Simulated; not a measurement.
**ZnCdTeSe (zincblende [001] superlattice) (Pmm2): the gap up the ladder of methods**

Wanted: a ladder of band gaps for ZnCdTeSe (zincblende [001] superlattice) (Pmm2), from density functionals to G0W0.

Main program and level: unnamed code; density functionals, hybrids and G0W0, plane waves, PAW.

The structure was built from a prototype and need not be the compound's stable phase.

### 1. The starting structure

It takes space group Pmm2 (No. 25, orthorhombic). The conventional cell has a = 4.207 Å, b = 4.255 Å, c = 6.018 Å, α = 90.00°, β = 90.00°, γ = 90.00°. Nearest to Cd lie 2 Se at 2.61 Å and 2 Te at 2.74 Å. Nearest to Se lie 2 Zn at 2.46 Å and 2 Cd at 2.61 Å. Nearest to Zn lie 2 Se at 2.46 Å and 2 Te at 2.58 Å. Nearest to Te lie 2 Zn at 2.58 Å and 2 Cd at 2.74 Å. It derives from CdSe. Farther neighbours and most contacts between anions are not listed.

The structure was relaxed with LDA. The runs that relaxed it are not among those shown. Spin-orbit coupling is left out unless a step names it. The default PAW set here is soft_2. Its files were made with PBE.

### 2. LDA on the 6×6×4 mesh

Levels along a band path and on the mesh show where this functional puts the band edges.

This step: DFT, LDA, plane waves, PAW.

File input.yaml:

```yaml
crystal:
  lattice:
    - [4.2553829614, 0.0, 0.0]
    - [0.0, 4.2068412928, 0.0]
    - [0.0, 0.0, 6.0177890768]
  atoms:
    - { symbol: Cd, position: [0.0, 0.0, 0.1438951984] }
    - { symbol: Se, position: [0.5, 0.0, 0.3947732569] }
    - { symbol: Zn, position: [0.5, 0.5, 0.6081278725] }
    - { symbol: Te, position: [0.0, 0.5, 0.8515535116] }
kpoints:
  mp_grid: { grid: [6, 6, 4] }
  band_path:
    path:
      - [[0.0, 0.0, 0.0], [0.5, 0.0, 0.0], [0.5, 0.5, 0.0], [0.0, 0.5, 0.0], [0.0, 0.0, 0.0], [0.0, 0.0, 0.5], [0.5, 0.0, 0.5], [0.5, 0.5, 0.5], [0.0, 0.5, 0.5], [0.0, 0.0, 0.5]]
      - [[0.5, 0.0, 0.0], [0.5, 0.0, 0.5]]
      - [[0.0, 0.5, 0.0], [0.0, 0.5, 0.5]]
      - [[0.5, 0.5, 0.0], [0.5, 0.5, 0.5]]
    npoints: 10
hamiltonian:
  xc: lda
scf:
  occupations: { method: fermi_dirac, width: 0.02 }
  n_extra_bands: 5
output:
  eigenvalues: true
  write_density: true
  write_potential: true
  elf: true
  volumetric_format: npy
```

Launch:

```sh
dft run input.yaml --threads 3 --pin off --max-ram 92160MiB --backend cuda --events-out ev --progress --plain --runs-dir out --devices 1 --max-vram 13GiB
```

Numbers of over 12 decimals in the logs are rounded to 6 here.

The program printed:

```text
scf.n_extra_bands = 5 over 32 filled bands (N_el = 64.0): the run solves 37 bands
GPUs: using 1 of 1 available (devices: 1).
Engine: dft, x86_64-unknown-linux-gnu
Pseudopotentials: kind: paw
Pseudopotential: Cd, paw, valence charge 20, recommended cutoff 420 eV (normal), Cd.paw
Pseudopotential: Se, paw, valence charge 16, recommended cutoff 420 eV (normal), Se.paw
Pseudopotential: Zn, paw, valence charge 12, recommended cutoff 420 eV (normal), Zn.paw
Pseudopotential: Te, paw, valence charge 16, recommended cutoff 420 eV (normal), Te.paw
Functional definition: SPW92
  exchange = slater_x
  correlation = pw_c
device memory: the entry about to start is reckoned to put 3.0 GiB on a device that reports 38.4 GiB free (of which the cap on the GPU budget leaves the run 13.0 GiB)
GPU FFT provider: cuFFT
GPU libraries: cuBLAS 13.8.2, cuFFT 12.4.0, cuSOLVER 12.3.4
Crystal: 4 atoms, lattice volume = 107.729 Å³
Basis set: ecut = 420 eV, 2113 PW (Γ)
Bands: 37, of which v1, the nominal top of the filled ones, is band 32 counted from 1 (31 counted from 0)
Symmetry: 4 space group operations
Space group: Pmm2 (ITA 25), of the structure as read, at distance tolerance 4.8e-5 Å
k-points: 48 of 144 (time reversal used)
Non-local potential: Cd, projectors of the file, l = 0: 3, l = 1: 2, l = 2: 2, l = 3: 1
Non-local potential: Se, projectors of the file, l = 0: 2, l = 1: 2, l = 2: 3, l = 3: 1
Non-local potential: Zn, projectors of the file, l = 0: 2, l = 1: 2, l = 2: 3, l = 3: 1
Non-local potential: Te, projectors of the file, l = 0: 2, l = 1: 2, l = 2: 2, l = 3: 2
PAW form: soft (Blöchl's): semilocal exchange-correlation on the pseudo side does not see the compensation charge
PAW frozen core: Cd, regenerated for the run's functional, and the local potential with it (the file was generated under x = pbe(κ = 0.804, μ = 0.219515), c = pbe(β = 0.066725))
PAW frozen core: Se, regenerated for the run's functional, and the local potential with it (the file was generated under x = pbe(κ = 0.804, μ = 0.219515), c = pbe(β = 0.066725))
PAW frozen core: Zn, regenerated for the run's functional, and the local potential with it (the file was generated under x = pbe(κ = 0.804, μ = 0.219515), c = pbe(β = 0.066725))
PAW frozen core: Te, regenerated for the run's functional, and the local potential with it (the file was generated under x = pbe(κ = 0.804, μ = 0.219515), c = pbe(β = 0.066725))
PAW one-centre angular grid: Cd, 590 points (default); XC on 64 Gauss nodes
PAW one-centre angular grid: Se, 590 points (default); XC on 64 Gauss nodes
PAW one-centre angular grid: Zn, 590 points (default); XC on 64 Gauss nodes
PAW one-centre angular grid: Te, 590 points (default); XC on 64 Gauss nodes
Initial density: superposition of atomic densities (neutral atoms: chi_scale 0, normalization atom), corrected by the library's trained network
Initial wavefunctions: pseudopotential atomic-orbital guess
GPU buffer pool allocated for 40500 grid points (all kernels)
GPU transforms: local potential and band sums: pruned to the plane-wave sphere, on 30×30×45
Functional: x = slater, c = lda
SCF iter   1: F=—  HF=-23576.453450 eV  |F-HF|=—  |Δ(HF+E_count)|=         —  Δρ=6.01e-3  dr2=2.58e-2  ethr=1.77e-3  ⟨swp⟩=6.9  Hψ=7016  notcnv=0
preconditioner: auto → Resta (q_TF=auto, 2.501 Å⁻¹)  ε∞=5.1  [insulator: Δε(μ)=0.453 eV  Ē_g=10.571 eV  σ=0.020 eV  W_gap=1.00  n_scr=28 (ndim 8)  ℏωp=21.5 eV  f_vac=0.140  D(μ)=0.00/eV (n_scr^D=0)  ε∞_Penn≈5.1]
SCF iter   2: F=—  HF=-23576.445602 eV  |F-HF|=—  |Δ(HF+E_count)|=   7.85e-3  Δρ=2.57e-3  dr2=5.16e-3  ethr=4.04e-5  ⟨swp⟩=2.1  Hψ=3191  notcnv=0  defer=24
SCF iter   3: F=—  HF=-23576.445058 eV  |F-HF|=—  |Δ(HF+E_count)|=   5.44e-4  Δρ=1.10e-3  dr2=8.50e-4  ethr=8.06e-6  ⟨swp⟩=2.0  Hψ=2503  notcnv=0  defer=24
SCF iter   4: F=—  HF=-23576.445263 eV  |F-HF|=—  |Δ(HF+E_count)|=   2.05e-4  Δρ=5.01e-4  dr2=2.11e-4  ethr=1.33e-6  ⟨swp⟩=2.0  Hψ=2360  notcnv=0  defer=24
SCF iter   5: F=—  HF=-23576.445034 eV  |F-HF|=—  |Δ(HF+E_count)|=   2.29e-4  Δρ=1.28e-4  dr2=2.42e-5  ethr=3.30e-7  ⟨swp⟩=2.0  Hψ=2261  notcnv=0  defer=24
SCF iter   6: F=—  HF=-23576.445843 eV  |F-HF|=—  |Δ(HF+E_count)|=   8.09e-4  Δρ=4.68e-5  dr2=3.21e-6  ethr=3.78e-8  ⟨swp⟩=3.0  Hψ=3130  notcnv=0  defer=24
SCF iter   7: F=—  HF=-23576.445844 eV  |F-HF|=—  |Δ(HF+E_count)|=   1.02e-6  Δρ=1.39e-5  dr2=3.28e-7  ethr=5.02e-9  ⟨swp⟩=2.0  Hψ=3086  notcnv=0  defer=24
SCF iter   8: F=-23576.445844 eV  HF=-23576.445844 eV  |F-HF|=5.28e-9  |Δ(HF+E_count)|=   1.40e-8  Δρ=5.46e-6  dr2=4.54e-8  ethr=1.56e-10  ⟨swp⟩=5.6  Hψ=5469  notcnv=0
SCF 1 converged in 8 iterations: F = -23576.445844 eV  dr2 = 4.54e-8
[...]
device memory: the entry about to start is reckoned to put 1.8 GiB on a device that reports 34.9 GiB free (of which the cap on the GPU budget leaves the run 13.0 GiB)
NSCF: frozen V_eff on 124 k-points
SCF converged after 8 iterations
Free energy (F): -23576.445844 eV
Harris-Foulkes:  -23576.445844 eV  (|F-HF|=5.28e-9)
Internal energy: -23576.445844 eV  (E = F + TS)
E sigma→0 (E₀):  -23576.445844 eV
Entropy (-TS):   -0.000000 eV (-0.000 meV/atom)
Fermi energy:    8.035307 eV
--- Per-component energies (eV) ---
  E_band       = -1152.576059
  E_kinetic    = 939.457215
  E_local      = -9643.105519  (includes V_loc(G=0)·N_el)
  E_nonlocal   = -236.308601
  E_hartree    = 4687.680619
  E_xc         = -539.096465
  E_vxc        = -479.119376  (∫ρ·V_xc dr)
  E_paw        = -12040.915292  (= ΣΔE_a)
  E_vpaw       = -1108.868554  (= ΣTr[D̂ρ^β])
  E_aug_tail   = -0.001111  (compensation charges beyond the density's cutoff)
  E_ewald      = -6749.376423
  E_core_change = 5.219734  (= ΣΔE_core)
  E_smearing   = -0.000000  (= −TS)
  E_closure    = -0.000000  (closes the sum)
  Σ components = -23576.445844   (vs F -23576.445844, Δ=0.00e0)
--- Band table (eV; the first three rows and the last of 48) ---
  k-point 0: bands = [... 28 lower, 5.3218, 7.4487, 7.6208, 7.7962, 8.2728, 10.2537, 10.5541, 12.6508, ... 1 higher]
  k-point 1: bands = [... 28 lower, 5.5540, 6.1421, 7.1962, 7.4385, 9.5771, 10.3859, 10.8893, 12.0447, ... 1 higher]
  k-point 2: bands = [... 28 lower, 5.7046, 5.9731, 6.6114, 7.0352, 10.4374, 10.6898, 11.1362, 11.6166, ... 1 higher]
  k-point 47: bands = [... 28 lower, 4.7488, 4.8442, 4.9823, 5.0859, 12.2269, 12.2623, 12.4679, 12.7771, ... 1 higher]
```

The job ended after 7 s (1 × NVIDIA H100 80GB HBM3 (shared by 6 runs) with 3 threads of AMD EPYC 7R13 (Zen 3), shared host; peak memory 1 GiB).

This step gave:

```yaml
filled_bands: 32
gap: 0.4766 eV
valence_top_at: Γ
conduction_bottom_at: Γ
least_direct_gap: 0.4766 eV
```

Over mesh and path the gap is 0.477 eV, direct, at k = Γ.

### 3. LDA+SOC on the 6×6×4 mesh

This run has two-component orbitals with spin-orbit coupling.

This step: DFT, LDA with spin-orbit coupling, plane waves, PAW.

input.yaml, the sections that differ from step 2:

```yaml
kpoints:
  mp_grid: { grid: [6, 6, 4] }
  band_path:
    path:
      - [0.0, 0.0, 0.0]
      - [0.5, 0.0, 0.0]
      - [0.5, 0.5, 0.0]
      - [0.0, 0.5, 0.0]
      - [0.0, 0.0, 0.5]
      - [0.5, 0.0, 0.5]
      - [0.5, 0.5, 0.5]
      - [0.0, 0.5, 0.5]
    npoints: 1
scf:
  occupations: { method: fermi_dirac, width: 0.02 }
  n_extra_bands: 10
magnetization:
  noncollinear: true
  spin_orbit: true
# crystal, hamiltonian, output: as in step 2
```

The program printed:

```text
[...]
GPUs: using 1 of 1 available (devices: 1).
[...]
non-collinear run that drives no moment, with spin-orbit: no starting moment large enough to seed its density (crystal.atoms[].spin), no starting occupations that ask for one, no magnetisation constraint and no magnetic field, so the semilocal B_xc is pinned to zero
[...]
GPU FFT provider: cuFFT
GPU libraries: cuBLAS 13.8.2, cuFFT 12.4.0, cuSOLVER 12.3.4
Crystal: 4 atoms, lattice volume = 107.729 Å³
Basis set: ecut = 420 eV, 2113 PW (Γ)
Bands: 74, of which v1, the nominal top of the filled ones, is band 64 counted from 1 (63 counted from 0)
Symmetry: 4 space group operations + 4 with time reversal
[...]
k-points: 48 of 144 (time reversal used)
Projection manifold: j_resolved (fully-relativistic pseudo-atomic orbitals)
[...]
GPU buffer pool allocated for 40500 grid points (all kernels)
[...]
Absolute magnetization: 0.0000 μB (∫|m|)
  site 0: m = (+0.0000, +0.0000, +0.0000) μB, |m| = 0.0000 μB  (R = 1.08 Å)
  site 1: m = (+0.0000, +0.0000, +0.0000) μB, |m| = 0.0000 μB  (R = 1.02 Å)
  site 2: m = (+0.0000, +0.0000, +0.0000) μB, |m| = 0.0000 μB  (R = 1.02 Å)
  site 3: m = (+0.0000, +0.0000, +0.0000) μB, |m| = 0.0000 μB  (R = 1.07 Å)
Free energy (F): -23581.864288 eV
[...]
Internal energy: -23581.864286 eV  (E = F + TS)
E sigma→0 (E₀):  -23581.864287 eV
Entropy (-TS):   -0.000002 eV (-0.001 meV/atom)
Fermi energy:    8.124376 eV
[...]
--- Band table (eV; the first three rows and the last of 48) ---
  k-point 0: bands = [... 60 lower, 7.7323, 7.7323, 7.9685, 7.9685, 8.2802, 8.2802, 10.2547, 10.2547, ... 6 higher]
  k-point 1: bands = [... 60 lower, 7.0840, 7.0840, 7.5569, 7.5569, 9.5888, 9.5888, 10.3876, 10.3876, ... 6 higher]
  k-point 2: bands = [... 60 lower, 6.5130, 6.5130, 7.1105, 7.1105, 10.4383, 10.4383, 10.6882, 10.6882, ... 6 higher]
  k-point 47: bands = [... 60 lower, 5.0080, 5.0080, 5.1624, 5.1624, 12.1245, 12.1245, 12.2850, 12.2850, ... 6 higher]
[key lines of the parts left out:]
SCF converged after 9 iterations
Magnetization: |M| = 0.0000 μB,  M = (+0.0000, +0.0000, +0.0000) μB
```

It took 16 s on 1 × NVIDIA H100 80GB HBM3 (shared by 6 runs) with 3 threads; peak memory 1.3 GiB; 31 s of CPU time.

This step gave:

| Property | Result |
| --- | --- |
| gap | 0.3117 eV |
| valence top at | Γ |
| conduction bottom at | Γ |
| least direct gap | 0.3117 eV |

Over mesh and listed points the gap is 0.312 eV, direct, at k = Γ. LDA+SOC against LDA: 0.312 − 0.477 = −0.165 eV, with the same mesh, set of files (read in its fully relativistic form for the spin-orbit run) and cutoff, and both edges at the same k points. The spin-orbit run sees mesh and listed points alone, so its gap is an upper bound: the coupling can move an edge off these points, the more so as this crystal has no centre of inversion, and the change over the zone, its sign included where it is small, is not known.

### 4. HSE06 on the 4×4×4 mesh

HSE06 mixes in a quarter of exact exchange at short range.

This step: DFT, HSE06, plane waves, PAW.

Edit input.yaml of step 3 so:

```diff
@@ -11,3 +11,3 @@
 kpoints:
-  mp_grid: { grid: [6, 6, 4] }
+  mp_grid: { grid: [4, 4, 4] }
   band_path:
@@ -24,14 +24,7 @@
 hamiltonian:
-  xc: lda
+  xc: hse06
 scf:
-  occupations: { method: fermi_dirac, width: 0.02 }
-  n_extra_bands: 10
-magnetization:
-  noncollinear: true
-  spin_orbit: true
+  occupations: { method: fixed }
+  n_extra_bands: 5
 output:
   eigenvalues: true
-  write_density: true
-  write_potential: true
-  elf: true
-  volumetric_format: npy
```

The program printed:

```text
[...]
GPUs: using 1 of 1 available (devices: 1).
[...]
davidson cushion auto → on  (no smearing: the cushion is to keep the highest requested band from converging to the state above it; pin scf.eigensolver.cushion to override)
[...]
GPU FFT provider: cuFFT
GPU libraries: cuBLAS 13.8.2, cuFFT 12.4.0, cuSOLVER 12.3.4
Crystal: 4 atoms, lattice volume = 107.729 Å³
Basis set: ecut = 420 eV, 2113 PW (Γ)
[...]
Fermi energy:    7.599400 eV
[...]
--- Band table (eV; the first three rows and the last of 27) ---
  k-point 0: bands = [... 28 lower, 4.9504, 7.2397, 7.3986, 7.5994, 9.2382, 10.9930, 11.3362, 13.4793, ... 1 higher]
  k-point 1: bands = [... 28 lower, 5.1960, 6.0356, 6.9602, 7.2340, 10.3978, 11.1723, 11.7168, 12.8695, ... 1 higher]
  k-point 2: bands = [... 28 lower, 5.3225, 5.6324, 6.3539, 6.8205, 11.3572, 11.4462, 12.0059, 12.4987, ... 1 higher]
  k-point 26: bands = [... 28 lower, 4.3177, 4.4646, 4.5812, 4.7941, 12.9685, 13.2331, 13.4700, 13.5289, ... 1 higher]
[key lines of the parts left out:]
Free energy (F): -24034.475133 eV
```

It took 31 s on 1 × NVIDIA H100 80GB HBM3 (shared by 6 runs) with 3 threads; peak memory 1.4 GiB; 48 s of CPU time.

Numbers from this step:

```yaml
gap: 1.639 eV
valence_top_at: Γ
conduction_bottom_at: k = Γ
least_direct_gap: 1.639 eV
exact_exchange_fraction: 0.25
```

Over mesh and listed points the gap is 1.639 eV, direct, at k = Γ. HSE06 against LDA: 1.639 − 0.477 = +1.162 eV. The runs also differ in mesh (6×6×4 and 4×4×4), so how much of this comes from the functional alone is not known.

### 5. G0W0@LDA, 4×4×4 mesh, 321 empty bands, screening to 120 eV

G0W0 replaces the xc potential by a self-energy built once from the orbitals of the start. Levels are corrected in the window of bands that the input names, at points of the mesh.

This step: G0W0 on LDA, plane waves, PAW.

File input.yaml:

```yaml
crystal:
  lattice:
    - [4.2553829614, 0.0, 0.0]
    - [0.0, 4.2068412928, 0.0]
    - [0.0, 0.0, 6.0177890768]
  atoms:
    - { symbol: Cd, position: [0.0, 0.0, 0.1438951984] }
    - { symbol: Se, position: [0.5, 0.0, 0.3947732569] }
    - { symbol: Zn, position: [0.5, 0.5, 0.6081278725] }
    - { symbol: Te, position: [0.0, 0.5, 0.8515535116] }
kpoints:
  mp_grid: { grid: [4, 4, 4] }
hamiltonian:
  xc: lda
scf:
  occupations: { method: fixed }
gw:
  n_empty_bands: 321
  ecut_chi: 120.0
  qp_bands: [v2, c2]
  qp_kpoints: band_edges
  screening: { model: contour_deformation }
```

The program printed:

```text
GPUs: using 1 of 1 available (devices: 1).
[...]
GPU FFT provider: cuFFT
GPU libraries: cuBLAS 13.8.2, cuFFT 12.4.0, cuSOLVER 12.3.4
Crystal: 4 atoms, lattice volume = 107.729 Å³
Basis set: ecut = 420 eV, 2113 PW (Γ)
Bands: 39, of which v1, the nominal top of the filled ones, is band 32 counted from 1 (31 counted from 0)
Symmetry: 4 space group operations
[...]
k-points: 27 of 64 (time reversal used)
[...]
20    34     10.1484    -9.1723    -4.2418   -13.8779  0.7455    10.6686    10.6122  root ?
[...]
24    31      5.5587   -16.6671     2.1322   -14.1286  0.7034     5.1255     5.1524  root
    24    32      5.7042   -16.5011     1.9167   -14.1735  0.7136     5.2655     5.2933  root
    24    33     10.0148    -6.9301    -3.7245   -10.8862  0.7522    10.2518    10.2463  root
    24    34     10.1784    -6.6229    -3.7063   -10.5410  0.7526    10.3946    10.3901  root
[key lines of the parts left out:]
SCF converged after 8 iterations
Free energy (F): -23576.396305 eV
Fermi energy:    7.807605 eV
```

It took 42 s on 1 × NVIDIA H100 80GB HBM3 (shared by 6 runs) with 3 threads; peak memory 2 GiB.

This step gave:

```
bands summed                                    : 353
RPA ε∞ on this mesh (eigenvalues)               : 15.63, 24.55, 41.69
plane waves in the screening matrix             : 319
G0W0 gap over the corrected points              : 1.260 eV
k of the valence top                            : 0, 0, 0
k of the conduction bottom                      : 0, 0, 0
starting gap on the mesh                        : 0.4683 eV
Z at the valence top                            : 0.7276
Z at the conduction bottom                      : 0.7483
least direct G0W0 gap over the corrected points : 1.260 eV
```

Over 11 of 27 irreducible mesh points the G0W0 gap is 1.260 eV, direct, at k = Γ. The LDA gap of this run on the mesh is 0.468 eV. The two states that bound the G0W0 gap lie that far apart at the start, so the correction of the gap is 1.260 − 0.468 = +0.792 eV. The program marks 2 of the 44 corrected levels as in doubt (Σc rises), neither edge state among them.

(Part 1 of 2 ends here.)

[Paths, hosts, dates, memory and timing lines, banners, echoed tables and standing remarks are left out of the program output.]

[Logs are printed without paths, hosts, clocks, repeated set-up lines and the standing remarks that a program may print on its own settings, such as how far it seeks lower states.]

[Runs of the session that timed out or met a known fault of the program may be left out.]

[Cells called generated may have been cut or substituted from an entry of the Crystallography Open Database or the Materials Project.]

[Hosts, paths, dates, database ids (printed as entryN), source tags and the programs' standing remarks are cut or masked in the printed files.]

[Where an RPA ε∞ is given, it is that of the G0W0 mesh and is not shown converged in it. Names of k-points follow the symmetry that the program found, which can be lower than the space group named. Band edges on a path are those of the sampled points; other points can move an edge, and change direct to indirect where valleys lie close.]

[Hybrid gaps are those of their k-mesh and are not shown converged in it.]
